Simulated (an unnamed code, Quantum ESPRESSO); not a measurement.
# Band offsets of the InSb/MgTe(110) superlattice, 5 + 5 layers, a = 6.443 Å, part 5 of 7

Wanted: the band alignment of the InSb/MgTe(110) superlattice, 5 + 5 layers, a = 6.443 Å.

Quantum ESPRESSO 7.5; plane-wave DFT, LDA, GBRV ultrasoft pseudopotentials; cross-check by the unnamed code with PAW datasets.

So far. Step 3 (Self-consistent run of bulk InSb): The run needed 9 iterations to bring the estimated error under 1e-07 Ry. Step 4 (Bands along a path of bulk InSb): By band count these two levels touch or overlap: there is no gap, and they are no band edges.

## 11. Self-consistent run of the superlattice

The superlattice gives the step of the mean potential between the two crystals; (110) layers are neutral, so no field builds up.

System of this step: InSb/MgTe(110) superlattice, 5 + 5 layers, a = 6.443 Å. The cell holds 20 atoms: 5 In, 5 Sb, 5 Mg and 5 Te. Its edges and angles: a = 6.443 Å, b = 4.556 Å, c = 22.779 Å, α = 90.0°, β = 90.0°, γ = 90.0°. Regions: InSb, 10 atoms (5 In and 5 Sb); MgTe, 10 atoms (5 Mg and 5 Te). The structure's axis is c.

ab.in

```
&control
  prefix = 'ab'
  outdir = './out'
  pseudo_dir = './pseudo'
  calculation = 'scf'
  tprnfor = .true.
/
&system
  ibrav = 0
  nat = 20
  ntyp = 4
  ecutwfc = 40
  ecutrho = 200
  occupations = 'smearing'
  smearing = 'fd'
  degauss = 0.002
/
&electrons
  conv_thr = 1e-07
  mixing_beta = 0.5
  electron_maxstep = 120
/
ATOMIC_SPECIES
  In  114.8180  in_lda_v1.4.uspp.F.UPF
  Sb  121.7600  sb_lda_v1.4.uspp.F.UPF
  Mg  24.3050  mg_lda_v1.4.uspp.F.UPF
  Te  127.6000  te_lda_v1.uspp.F.UPF
CELL_PARAMETERS angstrom
  6.44300000000000 0.00000000000000 0.00000000000000
  0.00000000000000 4.55588899120000 0.00000000000000
  0.00000000000000 0.00000000000000 22.77944495590000
ATOMIC_POSITIONS crystal
  In  0.000000000000 0.000000000000 0.000000000000
  Sb  0.250000000000 0.500000000000 0.000000000000
  In  0.500000000000 0.500000000000 0.100000000000
  Sb  0.750000000000 0.000000000000 0.100000000000
  In  0.000000000000 0.000000000000 0.200000000000
  Sb  0.250000000000 0.500000000000 0.200000000000
  In  0.500000000000 0.500000000000 0.300000000000
  Sb  0.750000000000 0.000000000000 0.300000000000
  In  0.000000000000 0.000000000000 0.400000000000
  Sb  0.250000000000 0.500000000000 0.400000000000
  Mg  0.500000000000 0.500000000000 0.500000000000
  Te  0.750000000000 0.000000000000 0.500000000000
  Mg  0.000000000000 0.000000000000 0.600000000000
  Te  0.250000000000 0.500000000000 0.600000000000
  Mg  0.500000000000 0.500000000000 0.700000000000
  Te  0.750000000000 0.000000000000 0.700000000000
  Mg  0.000000000000 0.000000000000 0.800000000000
  Te  0.250000000000 0.500000000000 0.800000000000
  Mg  0.500000000000 0.500000000000 0.900000000000
  Te  0.750000000000 0.000000000000 0.900000000000
K_POINTS automatic
  6 8 1 0 0 0
```

On the command line:

```console
$ OMP_NUM_THREADS=1 mpirun -n 4 pw.x -nk 2 -in ab.in > ab.out
```

What it wrote:

```text
[banner, memory and clock lines left out]
Program PWSCF v.7.5 starts

          URL

     Message from routine setup:
     using ibrav=0 with symmetry is DISCOURAGED, use correct ibrav instead

     bravais-lattice index     =            0
     lattice parameter (alat)  =      12.1755  a.u.
     unit-cell volume          =    4512.3316 (a.u.)^3
     number of atoms/cell      =           20
     number of atomic types    =            4
     number of electrons       =       220.00
     number of Kohn-Sham states=          132
     kinetic-energy cutoff     =      40.0000  Ry
     charge density cutoff     =     200.0000  Ry
     scf convergence threshold =      1.0E-07
     mixing beta               =       0.5000
     number of iterations used =            8  plain     mixing
     Exchange-correlation= SLA  PZ   NOGX NOGC
                           (   1   1   0   0   0   0   0)

     celldm(1)=  12.175505  celldm(2)=   0.000000  celldm(3)=   0.000000
     celldm(4)=   0.000000  celldm(5)=   0.000000  celldm(6)=   0.000000

     crystal axes: (cart. coord. in units of alat)
               a(1) = (   1.000000   0.000000   0.000000 )
               a(2) = (   0.000000   0.707107   0.000000 )
               a(3) = (   0.000000   0.000000   3.535534 )

     reciprocal axes: (cart. coord. in units 2 pi/alat)
               b(1) = (  1.000000  0.000000  0.000000 )
               b(2) = (  0.000000  1.414214  0.000000 )
               b(3) = (  0.000000  0.000000  0.282843 )

     PseudoPot. # 1 for In read from file:
     ./pseudo/in_lda_v1.4.uspp.F.UPF
     Pseudo is Ultrasoft + core correction, Zval = 13.0
     Generated by new atomic code, or converted to UPF format
     Using radial grid of  889 points,  6 beta functions with:
                l(1) =   0
                l(2) =   0
                l(3) =   1
                l(4) =   1
                l(5) =   2
                l(6) =   2
     Q(r) pseudized with  6 coefficients,  rinner =    1.400   1.400   1.400
                                                       1.400   1.400

     PseudoPot. # 2 for Sb read from file:
     ./pseudo/sb_lda_v1.4.uspp.F.UPF
     Pseudo is Ultrasoft + core correction, Zval = 15.0
     Generated by new atomic code, or converted to UPF format
     Using radial grid of  891 points,  6 beta functions with:
                l(1) =   0
                l(2) =   0
                l(3) =   1
                l(4) =   1
                l(5) =   2
                l(6) =   2
     Q(r) pseudized with  8 coefficients,  rinner =    1.350   1.350   1.350
                                                       1.350   1.350

     PseudoPot. # 3 for Mg read from file:
     ./pseudo/mg_lda_v1.4.uspp.F.UPF
     Pseudo is Ultrasoft, Zval = 10.0
     Generated by new atomic code, or converted to UPF format
     Using radial grid of  821 points,  7 beta functions with:
                l(1) =   0
                l(2) =   0
                l(3) =   0
                l(4) =   1
                l(5) =   1
                l(6) =   2
                l(7) =   2
     Q(r) pseudized with  8 coefficients,  rinner =    1.200   1.200   1.200
                                                       1.200   1.200

     PseudoPot. # 4 for Te read from file:
     ./pseudo/te_lda_v1.uspp.F.UPF
     Pseudo is Ultrasoft + core correction, Zval =  6.0
     Generated by new atomic code, or converted to UPF format
     Using radial grid of  891 points,  5 beta functions with:
                l(1) =   0
                l(2) =   0
                l(3) =   1
                l(4) =   1
                l(5) =   2
     Q(r) pseudized with  6 coefficients,  rinner =    1.800   1.800   1.800
                                                       1.800   1.800

     atomic species   valence    mass     pseudopotential
     In               13.00   114.81800     In( 1.00)
     Sb               15.00   121.76000     Sb( 1.00)
     Mg               10.00    24.30500     Mg( 1.00)
     Te                6.00   127.60000     Te( 1.00)

      2 Sym. Ops. (no inversion) found

   Cartesian axes

     site n.     atom                  positions (alat units)
         1        In     tau(   1) = (   0.0000000   0.0000000   0.0000000  )
         2        Sb     tau(   2) = (   0.2500000   0.3535534   0.0000000  )
         3        In     tau(   3) = (   0.5000000   0.3535534   0.3535534  )
         4        Sb     tau(   4) = (   0.7500000   0.0000000   0.3535534  )
         5        In     tau(   5) = (   0.0000000   0.0000000   0.7071068  )
         6        Sb     tau(   6) = (   0.2500000   0.3535534   0.7071068  )
         7        In     tau(   7) = (   0.5000000   0.3535534   1.0606602  )
         8        Sb     tau(   8) = (   0.7500000   0.0000000   1.0606602  )
         9        In     tau(   9) = (   0.0000000   0.0000000   1.4142136  )
        10        Sb     tau(  10) = (   0.2500000   0.3535534   1.4142136  )
        11        Mg     tau(  11) = (   0.5000000   0.3535534   1.7677670  )
        12        Te     tau(  12) = (   0.7500000   0.0000000   1.7677670  )
        13        Mg     tau(  13) = (   0.0000000   0.0000000   2.1213203  )
        14        Te     tau(  14) = (   0.2500000   0.3535534   2.1213203  )
        15        Mg     tau(  15) = (   0.5000000   0.3535534   2.4748737  )
        16        Te     tau(  16) = (   0.7500000   0.0000000   2.4748737  )
        17        Mg     tau(  17) = (   0.0000000   0.0000000   2.8284271  )
        18        Te     tau(  18) = (   0.2500000   0.3535534   2.8284271  )
        19        Mg     tau(  19) = (   0.5000000   0.3535534   3.1819805  )
        20        Te     tau(  20) = (   0.7500000   0.0000000   3.1819805  )

     number of k points=    20  Fermi-Dirac smearing, width (Ry)=  0.0020
                       cart. coord. in units 2pi/alat
        k(    1) = (   0.0000000   0.0000000   0.0000000), wk =   0.0416667
        k(    2) = (   0.0000000   0.1767767   0.0000000), wk =   0.0833333
        k(    3) = (   0.0000000   0.3535534   0.0000000), wk =   0.0833333
        k(    4) = (   0.0000000   0.5303301   0.0000000), wk =   0.0833333
        k(    5) = (   0.0000000  -0.7071068   0.0000000), wk =   0.0416667
        k(    6) = (   0.1666667   0.0000000   0.0000000), wk =   0.0833333
        k(    7) = (   0.1666667   0.1767767   0.0000000), wk =   0.1666667
        k(    8) = (   0.1666667   0.3535534   0.0000000), wk =   0.1666667
        k(    9) = (   0.1666667   0.5303301   0.0000000), wk =   0.1666667
        k(   10) = (   0.1666667  -0.7071068   0.0000000), wk =   0.0833333
[...]
0.0928   0.3582   0.5508   1.0255   1.3997   1.4851   1.5594   1.8942
     2.1190   2.3490   3.5216   3.5336   3.5532   3.5679   3.5684   3.6576
     3.7082   3.7239   3.7425   3.7897   4.2610   4.3040   4.3184   4.3658
     4.3839   4.5781   4.6089   4.6186   4.6267   4.7157   6.3847   6.5895
     6.9368   7.1319   7.3959   7.6218   7.7548   7.9446   8.0438   8.1231
     8.2312   8.3596   8.7022   9.0494   9.0996   9.2121   9.4535   9.4882
     9.5597   9.5683   9.6084   9.6621

          k =-0.5000 0.1768 0.0000 ( 19324 PWs)   bands (ev):

   -70.0943 -70.0940 -70.0654 -69.8663 -69.8662 -37.5282 -37.5279 -37.5259
   -37.5259 -37.5256 -37.5256 -37.4984 -37.4977 -37.4973 -37.3062 -37.3061
   -37.3035 -37.3034 -37.2897 -37.2896 -22.8126 -22.8119 -22.8112 -22.8107
   -22.8105 -22.8104 -22.7936 -22.7932 -22.7925 -22.7923 -22.7571 -22.7527
   -22.7500 -22.7354 -22.7322 -22.5918 -22.5914 -22.5913 -22.5909 -22.5276
   -22.5271 -22.5266 -22.5261 -22.5179 -22.5174  -8.9908  -8.9901  -8.9482
    -8.9474  -8.9050  -8.9043  -8.8674  -8.8529  -8.8515  -8.8461  -8.8401
    -8.8394  -8.8246  -8.8061  -8.7860  -8.7807  -8.7670  -8.7649  -8.7608
    -8.7502  -8.7356  -8.6980  -8.6972  -8.6942  -8.6934  -5.7593  -5.7323
    -5.5647  -5.5214  -5.4511  -4.2151  -4.1765  -3.8880  -3.8393  -3.6537
     0.1059   0.3720   0.5510   1.0416   1.3120   1.4847   1.5040   1.8811
     1.9623   2.1276   3.1011   3.1178   3.2643   3.2763   3.3624   3.4227
     3.5958   3.6274   3.6684   3.7513   3.7844   3.8840   3.9620   4.1195
     4.3205   4.4379   4.5949   4.6968   4.7114   4.7237   7.0259   7.1340
     7.3639   7.4586   7.6488   8.0405   8.1713   8.1835   8.3290   8.4491
     8.5884   8.7227   8.9382   9.1060   9.1165   9.2151   9.2803   9.3450
     9.4772   9.4910   9.7485   9.8382

          k =-0.5000 0.3536 0.0000 ( 19280 PWs)   bands (ev):

   -70.0943 -70.0940 -70.0654 -69.8663 -69.8662 -37.5282 -37.5279 -37.5260
   -37.5259 -37.5257 -37.5256 -37.4985 -37.4977 -37.4973 -37.3063 -37.3062
   -37.3035 -37.3034 -37.2897 -37.2895 -22.8123 -22.8117 -22.8110 -22.8108
   -22.8107 -22.8103 -22.7933 -22.7929 -22.7927 -22.7925 -22.7574 -22.7520
   -22.7500 -22.7352 -22.7324 -22.5921 -22.5916 -22.5909 -22.5904 -22.5278
   -22.5273 -22.5265 -22.5260 -22.5177 -22.5172  -8.9860  -8.9853  -8.9477
    -8.9468  -8.9163  -8.9157  -8.8730  -8.8534  -8.8485  -8.8447  -8.8434
    -8.8403  -8.8238  -8.7962  -8.7807  -8.7753  -8.7680  -8.7655  -8.7629
    -8.7482  -8.7363  -8.7010  -8.6967  -8.6953  -8.6926  -5.6812  -5.6555
    -5.4868  -5.4473  -5.3768  -4.0095  -3.9655  -3.6826  -3.6236  -3.4384
     0.0769   0.3244   0.4381   0.8048   0.8649   1.4576   1.4764   1.6114
     1.6612   1.7072   2.5724   2.6122   2.6946   2.7952   2.8910   2.9026
     3.0843   3.1139   3.6368   3.6410   3.6737   3.6994   3.7962   3.8768
     4.1857   4.3910   4.4436   4.5143   4.6983   4.7169   7.1901   7.4768
     7.5625   7.7532   7.8114   8.2860   8.3687   8.4279   8.4676   8.5322
     9.1437   9.1963   9.1970   9.3252   9.3807   9.4693   9.6186   9.6595
     9.8170   9.8278  10.1239  10.1305

          k =-0.5000 0.5303 0.0000 ( 19240 PWs)   bands (ev):

   -70.0943 -70.0940 -70.0654 -69.8663 -69.8662 -37.5282 -37.5279 -37.5261
   -37.5259 -37.5258 -37.5256 -37.4986 -37.4977 -37.4972 -37.3064 -37.3063
   -37.3035 -37.3033 -37.2897 -37.2895 -22.8122 -22.8116 -22.8111 -22.8111
   -22.8106 -22.8098 -22.7930 -22.7929 -22.7927 -22.7926 -22.7578 -22.7513
   -22.7500 -22.7351 -22.7325 -22.5924 -22.5919 -22.5903 -22.5898 -22.5280
   -22.5275 -22.5264 -22.5259 -22.5175 -22.5171  -8.9814  -8.9805  -8.9492
    -8.9486  -8.9252  -8.9243  -8.8817  -8.8551  -8.8469  -8.8463  -8.8462
    -8.8369  -8.8202  -8.7886  -8.7782  -8.7720  -8.7709  -8.7662  -8.7580
    -8.7458  -8.7352  -8.7045  -8.6992  -8.6922  -8.6913  -5.5987  -5.5745
    -5.4042  -5.3691  -5.2984  -3.7618  -3.7097  -3.4341  -3.3574  -3.1723
    -0.1095   0.0527   0.1232   0.2447   0.2702   1.2236   1.2686   1.3875
     1.4414   1.5533   2.2348   2.3044   2.4558   2.5726   2.7808   2.8962
     3.0843   3.1431   3.3076   3.3798   3.3963   3.5318   3.8052   3.9187
     3.9187   4.1107   4.3694   4.4838   4.5509   4.7067   6.6382   7.0495
     7.5085   7.9839   7.9852   8.1041   8.3756   8.5295   8.6934   8.6937
     9.2735   9.2986   9.3194   9.3610   9.4380   9.4958   9.5887   9.6178
     9.6757   9.8492   9.9629   9.9804

          k =-0.5000-0.7071 0.0000 ( 19216 PWs)   bands (ev):

   -70.0943 -70.0940 -70.0654 -69.8663 -69.8662 -37.5282 -37.5279 -37.5261
   -37.5259 -37.5258 -37.5256 -37.4986 -37.4977 -37.4972 -37.3064 -37.3063
   -37.3035 -37.3033 -37.2897 -37.2895 -22.8121 -22.8116 -22.8112 -22.8112
   -22.8104 -22.8096 -22.7929 -22.7929 -22.7927 -22.7925 -22.7579 -22.7510
   -22.7500 -22.7350 -22.7326 -22.5925 -22.5920 -22.5900 -22.5896 -22.5280
   -22.5276 -22.5263 -22.5259 -22.5175 -22.5170  -8.9795  -8.9784  -8.9510
    -8.9504  -8.9282  -8.9266  -8.8855  -8.8559  -8.8482  -8.8476  -8.8457
    -8.8350  -8.8184  -8.7859  -8.7772  -8.7727  -8.7715  -8.7649  -8.7558
    -8.7445  -8.7342  -8.7061  -8.7001  -8.6908  -8.6906  -5.5631  -5.5396
    -5.3685  -5.3354  -5.2645  -3.6408  -3.5838  -3.3120  -3.2236  -3.0381
    -0.2575  -0.1499  -0.0533  -0.0200   0.0056   1.0573   1.1178   1.2662
     1.3798   1.5090   2.2202   2.4272   2.4332   2.7326   2.7517   2.9711
     3.0314   3.1104   3.1613   3.1974   3.2523   3.5666   3.6882   3.8182
     3.8213   4.0723   4.2297   4.4658   4.5917   4.7284   6.3404   6.8369
     7.5194   7.9691   8.0722   8.1227   8.5564   8.7196   8.9691   8.9878
     9.0296   9.1602   9.1634   9.1755   9.3195   9.3863   9.4512   9.5480
     9.5593   9.5613   9.6814   9.7045

     the Fermi energy is     5.7733 ev

!    total energy              =   -2347.05743886 Ry
     estimated scf accuracy    <       0.00000007 Ry
     smearing contrib. (-TS)   =      -0.00000796 Ry
     internal energy E=F+TS    =   -2347.05743090 Ry

     The total energy is F=E-TS. E is the sum of the following terms:
     one-electron contribution =   -2213.53382401 Ry
     hartree contribution      =    1184.04649295 Ry
     xc contribution           =    -557.44712845 Ry
     ewald contribution        =    -760.12297138 Ry

     convergence has been achieved in  25 iterations

     Forces acting on atoms (cartesian axes, Ry/au):

     atom    1 type  1   force =     0.01261822    0.00000000    0.01548299
     atom    2 type  2   force =     0.00144838    0.00000000   -0.01241676
     atom    3 type  1   force =    -0.00477078    0.00000000    0.00092115
     atom    4 type  2   force =    -0.00515942    0.00000000   -0.00269023
     atom    5 type  1   force =     0.00424246    0.00000000    0.00003208
     atom    6 type  2   force =     0.00069116    0.00000000   -0.00000892
     atom    7 type  1   force =    -0.00468224    0.00000000   -0.00082700
     atom    8 type  2   force =    -0.00510352    0.00000000    0.00283618
     atom    9 type  1   force =     0.01261287    0.00000000   -0.01555949
     atom   10 type  2   force =     0.00138290    0.00000000    0.01244697
     atom   11 type  3   force =    -0.00517140    0.00000000   -0.00411587
     atom   12 type  4   force =    -0.00424803    0.00000000    0.01258068
     atom   13 type  3   force =     0.00316000    0.00000000    0.00068081
     atom   14 type  4   force =     0.00078179    0.00000000    0.00228623
     atom   15 type  3   force =    -0.00178215    0.00000000    0.00001746
     atom   16 type  4   force =    -0.00050852    0.00000000   -0.00001580
     atom   17 type  3   force =     0.00309101    0.00000000   -0.00072622
     atom   18 type  4   force =     0.00077931    0.00000000   -0.00230454
     atom   19 type  3   force =    -0.00513883    0.00000000    0.00396588
     atom   20 type  4   force =    -0.00424322    0.00000000   -0.01258559

     Total force =     0.041475     Total SCF correction =     0.000997

     XML data file, charge density, pseudopotentials, collected wavefunctions

```

Hardware: 4 MPI ranks of Arm Neoverse V1, shared host.

Read from the output:

```
free energy             : -31933.3433 eV
energy at zero smearing : -31933.3432 eV
Fermi energy            : 5.773 eV
```

Routines nest. By routine:

```
     routine   calls
       PWSCF       1
   electrons       1
     c_bands      25
     cegterg     270
       h_psi    2355
        fftw  339854
    vloc_psi    2355
      calbec    2645
h_psi:calbec    2355
  add_vuspsi    2355
       s_psi    2355
    sum_band      25
     cdiaghg    2345
        newd      26
```

The run needed 25 iterations to bring the estimated error under 1e-07 Ry; the largest force on any atom, held or free, is 0.51 eV/Å.

## 12. Potential by pp.x of the superlattice

ab.pot.in

```
&inputpp
  prefix = 'ab'
  outdir = './out'
  filplot = 'ab.pot.dat'
  plot_num = 11
/
```

On the command line:

```console
$ OMP_NUM_THREADS=1 mpirun -n 4 pp.x -in ab.pot.in > ab.pot.out
```

What it wrote:

```text
[banner, memory and clock lines left out]
Program POST-PROC v.7.5 starts

          URL

     ./out/ab.save/

     IMPORTANT: XC functional enforced from input :
     Exchange-correlation= PZ
                           (   1   1   0   0   0   0   0)
     Any further DFT definition will be discarded
     Please, verify this is what you really want

     Calling punch_plot, plot_num =  11
     Writing data to file  ab.pot.dat
     Message from routine chdens:
     namelist plot not found or invalid, exiting
```

Hardware: 4 MPI ranks.

Electrostatic potential energy in the ca plane at fractional y = 0.000, with atoms of In and Sb and Te and Mg within 0.2 Å of it. With pseudopotentials it is smooth inside the atoms' cores, unlike the true potential.

Values in eV, 9 rows by 16 columns, each cell a mean:
```
 -8 -15 -51 -13  -8  -5 -36 -40  -4   1  -5 -37  -9   0  -1 -18
-49  -6  -7  -7 -51 -28  -5  -6  20  58   1  -3  -2  49  33  -2
-55  -5   3  -6 -57 -33   2   2  26  65   4   3   0  57  40   1
-13   1   4   1 -14  -6   3   4   0   7   1   4   2   5   2   3
  2   4   4   4   2   3   4   4   3   2   3   4   4   2   3   4
  4   4   4   4   4   4   4   4   4   4   4   4   4   4   4   4
  4   3   2   3   4   4   3   2   4   4   3   2   3   3   3   2
  4  -3 -18  -2   4   2 -11 -13   2   3   0  -8  -1   3   3  -4
  2 -18 -60 -16   3   0 -44 -47  -2   2  -6 -50 -12   2   1 -25
```
Columns run along c (16.0 Å, from fractional 0.10 to 0.80 of the cell; values clipped at the 3rd and 97th percentile), rows up along a (6.4 Å). Atoms in or near the plane, at fractional coordinates: Sb at (0.10, 0.75), In at (0.20, 0.00), Sb at (0.30, 0.75), In at (0.40, 0.00), Te at (0.50, 0.75), Mg at (0.60, 0.00), Te at (0.70, 0.75), Mg at (0.80, 0.00).

[end of part 5 of 7]

[Logs are printed without paths, hosts, clocks, repeated set-up lines and the standing remarks that a program may print on its own settings, such as how far it seeks lower states.]

[Hosts, paths, dates, database ids (printed as entryN), source tags and the programs' standing remarks are cut or masked in the printed files.]

[Maps of the electrostatic potential energy from the unnamed code leave out the sawtooth potential of an applied field or a dipole correction, so their vacuum need not be flat; planar profiles and work functions include it.]
